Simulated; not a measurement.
## 1T-PtSSe 5 layers, AA: dipole of the cell against applied field, fitted and tested on a withheld row

System: 1T-PtSSe 5 layers, AA, 5 Se, 5 Pt and 5 S in the cell. Cell as run: a = 3.666, b = 3.666, c = 39.551 Å, angles 90.0, 90.0, 120.0°, 15 atoms. From the study “5-layer 1T-PtSSe (AA) in a perpendicular field”.

Method: plane-wave DFT, PBE-D3(BJ), built-in PAW; response to a field along the normal, atoms held. The program's warnings: xc potential rough in thin density. There is no gap over 0.03 eV, with or without the field. The main runs have no spin polarisation; a magnetic state could lie lower and would change these results. Spin-orbit coupling is left out, which matters for the bands of elements this heavy.

Results; the value marked ? is withheld:

```
applied field (V/Å)  dipole of the cell (e·Å)
               -0.1                   -0.2351
                  0                         ?
                0.1                    0.0671
                0.2                    0.2183
                0.3                    0.3695
```

Q: Choose a law, fit it, and give the withheld dipole of the cell (applied field = 0 V/Å).

**Law.** In a weak field the induced dipole is proportional to the field, so the points should lie on a straight line whose intercept is the permanent dipole. In symbols, p = c0 + c1 F, with dipole of the cell in e·Å.

**Fit.** Least squares on 4 rows: the means are 0.125 for F and 0.10495 for the value; the sums about the means are Sxx = 0.0875 and Sxy = 0.132255. So c1 = Sxy/Sxx = 1.51149 and c0 = 0.10495 − c1 × 0.125 = -0.083986.

```
applied field (V/Å)  computed       fit  computed − fit
               -0.1   -0.2351  -0.23514         0.00004
                0.1    0.0671   0.06716        -0.00006
                0.2    0.2183   0.21831        -0.00001
                0.3    0.3695   0.36946         0.00004
```

The slope, 1.51 e Å²/V, is the response of the cell; times 14.40 eV Å it is a polarisability volume α of 21.8 Å³. Over the cell's area of 11.64 Å², 4πα/A = 23.5 Å, which in a slab model is d (1 − 1/ε).

**Prediction.** At applied field = 0 V/Å the law predicts -0.08399 e·Å. The computed value is -0.0840 e·Å, within one unit of its last digit of the prediction. The row lies between fitted rows, so this is an interpolation. The miss is of the size of the rounding of the printed values.

Measured cost of this study's runs, whether or not they are used above (PBE-D3(BJ), PtSeS, 15 atoms, k-mesh 18×18×1, cutoff 420 eV), all on 4 threads of Arm Neoverse V1, shared host:

| run | runs | wall time |
| --- | --- | --- |
| SCF, bands and DOS | 1 | 3 min |
| SCF and bands | 4 | 3.2 to 3.3 min each |

[Logs are printed without paths, hosts, clocks, repeated set-up lines and the standing remarks that a program may print on its own settings, such as how far it seeks lower states.]

[Hosts, paths, dates, database ids (printed as entryN), source tags and the programs' standing remarks are cut or masked in the printed files.]

[Maps of the electrostatic potential energy from the program leave out the sawtooth potential of an applied field or a dipole correction, so their vacuum need not be flat; planar profiles and work functions include it.]
